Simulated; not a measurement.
# λ, α²F and ρ(T) of Ir (Fm-3m), part 2 of 3

Question: is the lattice of Ir (Fm-3m) stable, and if so, what are its coupling constant and resistivity?

DFT PBE, scalar-relativistic, plane waves, PAW; PAW set soft_1.

So far. Step 2 (Rough relaxation): The largest force is now zero by symmetry and the largest stress component 0.12 GPa. Step 3 (Relaxation): The largest force is now zero by symmetry and the largest stress component 0.016 GPa, small enough for phonons. The relaxed cell has a = 3.871 Å (conventional setting).

## (4) Electron–phonon run: q 3×3×3, k 9×9×9, scattering 16×16×16

Phonons, couplings and the Boltzmann equation in one run.

input.yaml

```yaml
crystal:
  lattice:
    - [0.0, 1.9355672213, 1.9355672213]
    - [1.9355672213, 0.0, 1.9355672213]
    - [1.9355672213, 1.9355672213, 0.0]
  atoms:
    - { symbol: Ir, position: [0.0, 0.0, 0.0] }
kpoints:
  mp_grid: { grid: [9, 9, 9] }
hamiltonian:
  xc: pbe
  pseudopotentials: { kind: paw, paw: { folder: soft_1 } }
scf:
  occupations: { method: methfessel_paxton, width: 0.2 }
output:
  eigenvalues: true
phonons:
  method: dfpt
  qmesh: [3, 3, 3]
  temperatures: { t_max: 1000, t_step: 50 }
  qpath:
    path:
      - [[0.0, 0.0, 0.0], [0.5, 0.0, 0.5], [0.625, 0.25, 0.625]]
      - [[0.375, 0.375, 0.75], [0.0, 0.0, 0.0], [0.5, 0.5, 0.5], [0.5, 0.25, 0.75], [0.5, 0.0, 0.5]]
    npoints: 6
  electrical_resistivity:
    mesh: [16, 16, 16]
    temperatures: [20.0, 50.0, 80.0, 100.0, 150.0, 200.0, 273.0, 300.0, 400.0, 500.0, 600.0, 800.0]
  superconductivity: { mesh: [16, 16, 16] }
```

On the command line:

```sh
dft run input.yaml --threads 16 --pin off --max-ram 92160MiB --backend cuda --events-out ev --progress --plain --runs-dir out --max-vram 78GiB
```

Numbers of over 12 decimals in the logs are rounded to 6 here.

What it wrote:

```text
[...]
Crystal: 1 atoms, lattice volume = 14.503 Å³
Basis set: ecut = 420 eV, 283 PW (Γ), exchange–correlation on 40×40×40 points (8 copies of the dense FFT grid, shifted against one another)
Bands: 13, of which v1, the nominal top of the filled ones, is band 9 counted from 1 (8 counted from 0)
Symmetry: 48 space group operations
k-points: 35 of 729
[...]
SCF iter   1: F=—  HF=-11936.932210 eV  |F-HF|=—  |Δ(HF+E_count)|=         —  Δρ=4.62e-2  dr2=2.48e-1  ethr=3.10e-3  ⟨swp⟩=5.0  Hψ=2243  notcnv=0
[...]
SCF iter   2: F=—  HF=-11936.855165 eV  |F-HF|=—  |Δ(HF+E_count)|=   7.70e-2  S|Δr|=    0.00e0  Δρ=1.44e-2  dr2=7.12e-3  ethr=1.46e-3  ⟨swp⟩=2.6  Hψ=1006  notcnv=0
[...]
SCF iter   7: F=-11936.853861 eV  HF=-11936.853861 eV  |F-HF|=3.64e-12  |Δ(HF+E_count)|=  3.38e-10  S|Δr|=    0.00e0  Δρ=2.46e-7  dr2=2.66e-12  ethr=1.00e-12  ⟨swp⟩=3.9  Hψ=2055  notcnv=0
SCF 1 converged in 7 iterations: F = -11936.853861 eV  dr2 = 2.66e-12
[...]
NSCF: frozen V_eff on 35 k-points, pencils in batches of 32, up to order 52
[...]
NSCF: frozen V_eff on 35 k-points
[...]
DFPT response loops at q = (0, 0, 0) (fractional): preconditioner auto → Kerker (q_TF=auto, 2.801 Å⁻¹) (partly filled bands, converged f_vac=0.000); β = 1.00, the filter's whole step (`scf.mixing.beta` (0.50) is not read by the response loops under this deck's `scf.mixing.preconditioner`; to damp them name `kerker` or `kerker_dos`, under which they read `scf.mixing.beta`, and type it under 1.00, their step now; both keys bind the ground state too); Anderson in place of MSR1; while a model of the screening serves, it and β = 1 on shorter waves in the place of filter and β
[...]
SCF iter   1: F=—  HF=-11936.932210 eV  |F-HF|=—  |Δ(HF+E_count)|=         —  Δρ=4.62e-2  dr2=2.48e-1  ethr=3.10e-3  ⟨swp⟩=5.0  Hψ=2243  notcnv=0
[...]
SCF iter   6: F=—  HF=-11936.853861 eV  |F-HF|=—  |Δ(HF+E_count)|=   6.60e-9  S|Δr|=    0.00e0  Δρ=4.24e-6  dr2=8.70e-10  ethr=2.07e-10  ⟨swp⟩=2.0  Hψ=758  notcnv=0
[...]
SCF 2 converged in 7 iterations: F = -11936.853861 eV  dr2 = 2.67e-12
[...]
SCF converged after 7 iterations
[...]
Hall coefficient in a weak field at 50 K (a third of the trace): 2.695e-11 m³/C (as a tensor it moves by 16.8 % between the two finest meshes); by each state's relaxation time: 2.226e-11 m³/C; by a constant relaxation time: 4.016e-11 m³/C
  mean free path at 80 K (of a tensor a third of its trace): 62.5 nm by what each carries, 52.1 by the Fermi surface alone
[...]
the resistivity times a path that all electrons share, by the Fermi surface of the deck's mesh alone (a third of the trace): 3.762e-16 Ω·m²
  not converged in the mesh (λ; λ_tr; the resistivity at 20 K by 6.30 %; the resistivity at 50 K by 3.56 %; the resistivity at 80 K by 3.99 %; the resistivity at 100 K by 4.02 %; the resistivity at 150 K by 3.98 %; the resistivity at 200 K by 3.91 %; the resistivity at 273 K by 3.79 %; the resistivity at 300 K by 3.73 %; the resistivity at 400 K by 3.50 %; the resistivity at 500 K by 3.23 %; the resistivity at 600 K  [...]
  vibrations of 27 cells: unjudged by the run; compare a larger repeat
  the changes of the potential over all sites missed a rigid shift's by 0.00 % (the site terms' by 0.00 %)
  at the force constants' own smearing the fine mesh and the k-points of their solves give squared frequencies that differ by 17.7 % of the larger at the most, at (0, 0.3333, -0.3333)
--- Superconductivity: potentials and phonons of a 3×3×3 supercell ---
           mesh         λ    ħω_log (meV)  μ* declared at (meV)
       16×16×16    0.4179          17.456               17.874
          8×8×8    0.4417          17.467               17.875
          4×4×4    0.2389          17.764               18.439
  λ by the species' shares of the modes' patterns: Ir 0.4179
  with the Fermi level up to 22.8 meV (the hardest mode) off, states and modes as they are: density of states 0.4726 to 0.4830 /eV of one spin and cell, λ 0.4149 to 0.4180
  transition temperature on the deck's mesh (K), isotropic and anisotropic, restricted to the Fermi surface (FSR) and over the full bandwidth (FBW), and the last with the density of states resolved in a narrower window:
        μ*   McMillan   Allen–Dynes      iso. FSR      iso. FBW    aniso. FSR    aniso. FBW  narrow window
      0.08      1.615         1.641         1.575         1.574         1.678         1.677          1.677
      0.10      1.082         1.098         1.028         1.028         1.118         1.117          1.117
      0.12      0.672         0.681         0.623         0.623         0.696         0.696          0.696
      0.13      0.511         0.517         0.468         0.468         0.533         0.533          0.533
      0.14      0.378         0.382         0.342         0.342         0.398         0.398          0.398
      0.16      0.186         0.188         0.165         0.165         0.204         0.204          0.204
      0.20      0.024         0.024    none_found    none_found    none_found    none_found     none_found
  none_found: no transition down to 0.1 K
  isotope coefficients −∂ln Tc/∂ln M under μ* = 0.13, the force constants as they are, of the isotropic transitions restricted to the Fermi surface and over the full bandwidth: Ir 0.248 and 0.247
  gaps at the Fermi level over the full bandwidth under μ* = 0.1, 0.279 K: 0.062 to 0.296 meV
[...]
not converged in the mesh (λ, the transition temperature): between neighbouring meshes, the two finest first, λ moves by 5.69 % and 45.92 % and the anisotropic transition temperature over the full bandwidth at μ* = 0.13 by 50.48 % and (not known); converged means that the two finest part by at most 2.00 % and 5.00 %
  vibrations of 27 cells: unjudged by the run; compare a larger repeat
[...]
```

Elapsed: 18 s, on 1 × NVIDIA GB200 with 16 threads of Arm Neoverse V2, shared host; peak memory 1.9 GiB.

In the SCF lines HF is the Harris–Foulkes energy and dr2 the Hartree energy of the density residual, in eV; the loop may stop once dr2 is under the threshold and the program's other checks hold. Hψ counts applications of the Hamiltonian.

Numbers from this step:

```yaml
zero_point_energy: 0.02551 eV/cell
share_of_imaginary_modes_in_the_plain_interpolation_between_solved_wavevectors: 0
highest_frequency_solved_or_plainly_interpolated: 207.7 cm⁻¹
debye_temperature_second_moment: 262 K
resistivity_at_300_k: 4.999 μΩ cm
coupling_constant_lambda: 0.4179
density_of_states_at_the_fermi_level: 0.4796 states/eV a spin and cell
log_mean_phonon_energy_omega_log: 17.46 meV
transport_coupling_constant_lambda_tr: 0.4709, 0.4709, 0.4709 (xx, yy, zz)
drude_plasma_energy: 10.29, 10.29, 10.29 eV (xx, yy, zz)
resistivity_times_mean_free_path: 3.762, 3.762, 3.762 × 10⁻¹⁶ Ω m² (xx, yy, zz)
second_moment_phonon_energy_omega: 17.87 meV
coupling_lambda_by_branch: 0.151, 0.138, 0.129 (branches by rank of frequency)
```

The Eliashberg function α²F by phonon energy; read off at these points:

| phonon energy (meV) | α²F | α²F tr |
| --- | --- | --- |
| 2.50 | 0 | 0 |
| 3.00 | 1.0e-4 | 0 |
| 3.50 | 1.0e-4 | 0 |
| 4.00 | 1.9e-4 | 9.2e-5 |
| 4.50 | 3.7e-4 | 1.0e-4 |
| 5.00 | 5.0e-4 | 1.5e-4 |
| 5.50 | 6.3e-4 | 2.0e-4 |
| 6.00 | 8.2e-4 | 3.0e-4 |
| 6.50 | 0.00119 | 4.0e-4 |
| 7.00 | 0.00137 | 5.7e-4 |
| 7.50 | 0.00165 | 7.0e-4 |
| 8.00 | 0.00197 | 9.3e-4 |
| 8.50 | 0.00241 | 0.00121 |
| 9.00 | 0.00289 | 0.00159 |
| 9.50 | 0.00362 | 0.00222 |
| 10.00 | 0.00513 | 0.00358 |
| 10.50 | 0.00831 | 0.00737 |
| 11.00 | 0.0140 | 0.0150 |
| 11.50 | 0.0213 | 0.0240 |
| 12.00 | 0.0326 | 0.0354 |
| 12.50 | 0.0450 | 0.0479 |
| 13.00 | 0.0708 | 0.0735 |
| 13.50 | 0.107 | 0.110 |
| 14.00 | 0.133 | 0.138 |
| 14.50 | 0.153 | 0.163 |
| 15.00 | 0.240 | 0.272 |
| 15.50 | 0.381 | 0.444 |
| 16.00 | 0.533 | 0.623 |
| 16.33 | 0.572 | 0.642 |
| 16.50 | 0.541 | 0.589 |
| 17.00 | 0.482 | 0.553 |
| 17.50 | 0.498 | 0.585 |
| 18.00 | 0.824 | 0.988 |
| 18.11 | 0.835 | 0.995 |
| 18.50 | 0.619 | 0.735 |
| 19.00 | 0.176 | 0.213 |
| 19.50 | 0.319 | 0.375 |
| 20.00 | 0.406 | 0.458 |
| 20.50 | 0.397 | 0.436 |
| 21.00 | 0.430 | 0.458 |
| 21.50 | 0.603 | 0.650 |
| 22.00 | 0.305 | 0.319 |
| 22.50 | 0.0960 | 0.0978 |

Resistivity, by row:

| T (K) | ρ_xx (μΩ cm) | ρ_yy | ρ_zz | ρ by Ziman's lowest order, mean | ρ by relaxation times, mean | within 2 % of the coarser mesh |
| --- | --- | --- | --- | --- | --- | --- |
| 20 | 9.97e-4 | 9.97e-4 | 9.97e-4 | 0.002607 | 0.0012 | no |
| 50 | 0.1732 | 0.1732 | 0.1732 | 0.2646 | 0.1723 | no |
| 80 | 0.7225 | 0.7225 | 0.7225 | 0.8486 | 0.6846 | no |
| 100 | 1.152 | 1.152 | 1.152 | 1.269 | 1.081 | no |
| 150 | 2.19 | 2.19 | 2.19 | 2.295 | 2.043 | no |
| 200 | 3.158 | 3.158 | 3.158 | 3.274 | 2.945 | no |
| 273 | 4.509 | 4.509 | 4.509 | 4.657 | 4.205 | no |
| 300 | 4.999 | 4.999 | 4.999 | 5.16 | 4.662 | no |
| 400 | 6.788 | 6.788 | 6.788 | 7.003 | 6.334 | no |
| 500 | 8.557 | 8.557 | 8.557 | 8.828 | 7.989 | no |
| 600 | 10.32 | 10.32 | 10.32 | 10.65 | 9.639 | no |
| 800 | 13.84 | 13.84 | 13.84 | 14.28 | 12.94 | no |

By its own test the run is not converged in the mesh. λ = 0.418 and 5.00 μΩ cm at 300 K.

## (5) Coupling and resistivity: q 4×4×4, k 12×12×12, scattering 20×20×20

The next rung changes the q mesh, which sets the reach of the force constants and couplings; the k mesh of the density and its response; the scattering mesh, which samples the Fermi surface.

input.yaml, the sections that differ from step 4:

```yaml
kpoints:
  mp_grid: { grid: [12, 12, 12] }
phonons:
  method: dfpt
  qmesh: [4, 4, 4]
  temperatures: { t_max: 1000, t_step: 50 }
  qpath:
    path:
      - [[0.0, 0.0, 0.0], [0.5, 0.0, 0.5], [0.625, 0.25, 0.625]]
      - [[0.375, 0.375, 0.75], [0.0, 0.0, 0.0], [0.5, 0.5, 0.5], [0.5, 0.25, 0.75], [0.5, 0.0, 0.5]]
    npoints: 6
  electrical_resistivity:
    mesh: [20, 20, 20]
    temperatures: [20.0, 50.0, 80.0, 100.0, 150.0, 200.0, 273.0, 300.0, 400.0, 500.0, 600.0, 800.0]
  superconductivity: { mesh: [20, 20, 20] }
# crystal, hamiltonian, scf, output: as in step 4
```

What it wrote:

```text
[...]
Crystal: 1 atoms, lattice volume = 14.503 Å³
Basis set: ecut = 420 eV, 283 PW (Γ), exchange–correlation on 40×40×40 points (8 copies of the dense FFT grid, shifted against one another)
Bands: 13, of which v1, the nominal top of the filled ones, is band 9 counted from 1 (8 counted from 0)
Symmetry: 48 space group operations
k-points: 72 of 1728
[...]
0.13      0.493         0.499         0.450         0.450         0.520         0.520          0.520
      0.14      0.363         0.367         0.328         0.328         0.389         0.389          0.389
      0.16      0.177         0.179         0.157         0.157         0.199         0.199          0.199
      0.20      0.022         0.022    none_found    none_found    none_found    none_found     none_found
  none_found: no transition down to 0.1 K
[...]
vibrations of 64 cells: unjudged by the run; compare a larger repeat
[...]
[key lines of the parts left out:]
SCF converged after 7 iterations
```

Run time: 31 s. Hardware: 1 × NVIDIA GB200 with 16 threads; peak memory 2.2 GiB.

Numbers from this step:

- zero-point energy: 0.02688 eV/cell
- highest frequency, solved or plainly interpolated: 194.7 cm⁻¹
- Debye temperature (second moment): 275 K
- resistivity at 300 K: 5.232 μΩ cm
- coupling constant λ: 0.416
- density of states at the Fermi level: 0.4696 states/eV a spin and cell
- log mean phonon energy ħω_log: 17.37 meV
- transport coupling constant λ_tr: 0.4718, 0.4718, 0.4718 (xx, yy, zz)
- Drude plasma energy: 10.05, 10.05, 10.05 eV (xx, yy, zz)
- resistivity times mean free path: 3.893, 3.893, 3.893 × 10⁻¹⁶ Ω m² (xx, yy, zz)
- second-moment phonon energy ħω₂: 17.90 meV
- coupling λ by branch: 0.153, 0.137, 0.126 (branches by rank of frequency)

Resistivity, by row:

| T (K) | ρ_xx (μΩ cm) | ρ_yy | ρ_zz | ρ by Ziman's lowest order, mean | ρ by relaxation times, mean | within 2 % of the coarser mesh |
| --- | --- | --- | --- | --- | --- | --- |
| 20 | 0.00128 | 0.00128 | 0.00128 | 0.003215 | 0.001602 | no |
| 50 | 0.1866 | 0.1866 | 0.1866 | 0.282 | 0.1849 | no |
| 80 | 0.7631 | 0.7631 | 0.7631 | 0.8952 | 0.7207 | no |
| 100 | 1.213 | 1.213 | 1.213 | 1.337 | 1.134 | no |
| 150 | 2.299 | 2.299 | 2.299 | 2.413 | 2.139 | no |
| 200 | 3.311 | 3.311 | 3.311 | 3.441 | 3.08 | no |
| 273 | 4.722 | 4.722 | 4.722 | 4.888 | 4.392 | no |
| 300 | 5.232 | 5.232 | 5.232 | 5.414 | 4.867 | no |
| 400 | 7.09 | 7.09 | 7.09 | 7.334 | 6.597 | no |
| 500 | 8.918 | 8.918 | 8.918 | 9.227 | 8.301 | no |
| 600 | 10.73 | 10.73 | 10.73 | 11.1 | 9.991 | no |
| 800 | 14.33 | 14.33 | 14.33 | 14.84 | 13.35 | no |

By its own test the run is not converged in the mesh. λ = 0.416 and 5.23 μΩ cm at 300 K, against 0.418 and 5.00 in the run with q 3×3×3, k 9×9×9, scattering 16×16×16 (-0.5 % and +4.7 %). By the run's own test λ moves by 8 % between its two finest scattering meshes.

## (6) Resistivity: q 6×6×6, k 18×18×18, scattering 24×24×24

The next rung changes the q mesh, which sets the reach of the force constants and couplings; the k mesh of the density and its response; the scattering mesh, which samples the Fermi surface.

input.yaml, the sections that differ from step 5:

```yaml
kpoints:
  mp_grid: { grid: [18, 18, 18] }
phonons:
  method: dfpt
  qmesh: [6, 6, 6]
  temperatures: { t_max: 1000, t_step: 50 }
  qpath:
    path:
      - [[0.0, 0.0, 0.0], [0.5, 0.0, 0.5], [0.625, 0.25, 0.625]]
      - [[0.375, 0.375, 0.75], [0.0, 0.0, 0.0], [0.5, 0.5, 0.5], [0.5, 0.25, 0.75], [0.5, 0.0, 0.5]]
    npoints: 6
  electrical_resistivity:
    mesh: [24, 24, 24]
    temperatures: [20.0, 50.0, 80.0, 100.0, 150.0, 200.0, 273.0, 300.0, 400.0, 500.0, 600.0, 800.0]
  superconductivity: { mesh: [24, 24, 24] }
# crystal, hamiltonian, scf, output: as in step 5
```

What it wrote:

```text
[...]
Crystal: 1 atoms, lattice volume = 14.503 Å³
Basis set: ecut = 420 eV, 283 PW (Γ), exchange–correlation on 40×40×40 points (8 copies of the dense FFT grid, shifted against one another)
Bands: 13, of which v1, the nominal top of the filled ones, is band 9 counted from 1 (8 counted from 0)
Symmetry: 48 space group operations
k-points: 195 of 5832
[...]
0.13      0.436         0.441         0.398         0.398         0.455         0.455          0.455
      0.14      0.317         0.321         0.286         0.286         0.335         0.335          0.335
      0.16      0.149         0.151         0.133         0.133         0.166         0.166          0.166
      0.20      0.016         0.016    none_found    none_found    none_found    none_found     none_found
  none_found: no transition down to 0.1 K
[...]
vibrations of 216 cells: unjudged by the run; compare a larger repeat
[...]
[key lines of the parts left out:]
SCF converged after 7 iterations
```

Elapsed: 72 s, on 1 × NVIDIA GB200 with 16 threads; peak memory 4 GiB.

This step gave:

```
zero-point energy                                 : 0.02605 eV/cell
highest frequency, solved or plainly interpolated : 191.4 cm⁻¹
Debye temperature (second moment)                 : 265 K
resistivity at 300 K                              : 4.935 μΩ cm
coupling constant λ                               : 0.4092
density of states at the Fermi level              : 0.4637 states/eV a spin and cell
log mean phonon energy ħω_log                     : 17.33 meV
transport coupling constant λ_tr                  : 0.4593, 0.4593, 0.4593 (xx, yy, zz)
Drude plasma energy                               : 10.27, 10.27, 10.27 eV (xx, yy, zz)
resistivity times mean free path                  : 3.827, 3.827, 3.827 × 10⁻¹⁶ Ω m² (xx, yy, zz)
second-moment phonon energy ħω₂                   : 17.84 meV
coupling λ by branch                              : 0.152, 0.136, 0.121 (branches by rank of frequency)
```

Some points of the scattering mesh along the symmetry lines, up to three branches each (those of largest λ), at most 39 rows; the frequencies are those of the scattering step, which can differ from the solved and plainly interpolated ones; single rows converge slowly. Mode couplings:

| q1 | q2 | q3 | branch | ħω (meV) | λ_q | half width (meV) |
| --- | --- | --- | --- | --- | --- | --- |
| 0.0417 | 0 | 0.0417 | 1 | 3.01 | 0.0974 | 0.00129 |
| 0.0417 | 0 | 0.0417 | 2 | 3.01 | 0.0974 | 0.00129 |
| 0.0417 | 0 | 0.0417 | 3 | 4.65 | 0.0541 | 0.00171 |
| 0.125 | 0 | 0.125 | 1 | 8.46 | 0.0545 | 0.00568 |
| 0.125 | 0 | 0.125 | 2 | 8.46 | 0.0545 | 0.00568 |
| 0.125 | 0 | 0.125 | 3 | 13.22 | 0.0183 | 0.00466 |
| 0.2083 | 0 | 0.2083 | 1 | 12.4 | 0.0624 | 0.014 |
| 0.2083 | 0 | 0.2083 | 2 | 12.4 | 0.0624 | 0.014 |
| 0.2083 | 0 | 0.2083 | 3 | 19.57 | 0.0123 | 0.00688 |
| 0.2917 | 0 | 0.2917 | 1 | 14.37 | 0.15 | 0.045 |
| 0.2917 | 0 | 0.2917 | 2 | 14.37 | 0.15 | 0.045 |
| 0.2917 | 0 | 0.2917 | 3 | 22.02 | 0.0831 | 0.0587 |
| 0.4167 | 0 | 0.4167 | 1 | 16.83 | 0.175 | 0.0721 |
| 0.4167 | 0 | 0.4167 | 2 | 16.83 | 0.175 | 0.0721 |
| 0.4167 | 0 | 0.4167 | 3 | 23.01 | 0.142 | 0.109 |
| 0.5 | 0 | 0.5 | 1 | 17.35 | 0.142 | 0.0624 |
| 0.5 | 0 | 0.5 | 2 | 17.35 | 0.142 | 0.0624 |
| 0.5 | 0 | 0.5 | 3 | 22.55 | 0.189 | 0.14 |
| 0.5833 | 0.1667 | 0.5833 | 1 | 16.43 | 0.16 | 0.0629 |
| 0.5833 | 0.1667 | 0.5833 | 2 | 19.08 | 0.159 | 0.0844 |
| 0.5833 | 0.1667 | 0.5833 | 3 | 21.24 | 0.178 | 0.117 |
| 0.375 | 0.375 | 0.75 | 1 | 15.52 | 0.216 | 0.0757 |
| 0.375 | 0.375 | 0.75 | 2 | 17.88 | 0.397 | 0.185 |
| 0.375 | 0.375 | 0.75 | 3 | 19.84 | 0.219 | 0.126 |
| 0.125 | 0.125 | 0.25 | 1 | 10.44 | 0.0232 | 0.00369 |
| 0.125 | 0.125 | 0.25 | 2 | 12.04 | 0.0402 | 0.00848 |
| 0.125 | 0.125 | 0.25 | 3 | 16.28 | 0.0859 | 0.0332 |
| 0.0833 | 0.0833 | 0.0833 | 1 | 4.58 | 0.0536 | 0.00164 |
| 0.0833 | 0.0833 | 0.0833 | 2 | 4.58 | 0.0536 | 0.00164 |
| 0.0833 | 0.0833 | 0.0833 | 3 | 8.53 | 0.0633 | 0.00671 |
| 0.2083 | 0.2083 | 0.2083 | 1 | 9.62 | 0.0679 | 0.00916 |
| 0.2083 | 0.2083 | 0.2083 | 2 | 9.62 | 0.0679 | 0.00916 |
| 0.2083 | 0.2083 | 0.2083 | 3 | 17.83 | 0.052 | 0.0241 |
| 0.2917 | 0.2917 | 0.2917 | 1 | 10.97 | 0.163 | 0.0286 |
| 0.2917 | 0.2917 | 0.2917 | 2 | 10.97 | 0.163 | 0.0286 |
| 0.2917 | 0.2917 | 0.2917 | 3 | 21.19 | 0.0745 | 0.0487 |
| 0.375 | 0.375 | 0.375 | 1 | 12.29 | 0.176 | 0.0388 |
| 0.375 | 0.375 | 0.375 | 2 | 12.29 | 0.176 | 0.0388 |
| 0.375 | 0.375 | 0.375 | 3 | 22.82 | 0.112 | 0.0848 |

By its own test the run is not converged in the mesh. λ = 0.409 and 4.93 μΩ cm at 300 K, against 0.416 and 5.23 in the run with q 4×4×4, k 12×12×12, scattering 20×20×20 (-1.6 % and -5.7 %). The run's own test puts 14 % between its two finest meshes on the component of the resistivity at 300 K that moves most, more than that change.

(Continued in part 3 of 3.)

[Logs are printed without paths, hosts, clocks, repeated set-up lines and the standing remarks that a program may print on its own settings, such as how far it seeks lower states.]

[Hosts, paths, dates, database ids (printed as entryN), source tags and the programs' standing remarks are cut or masked in the printed files.]
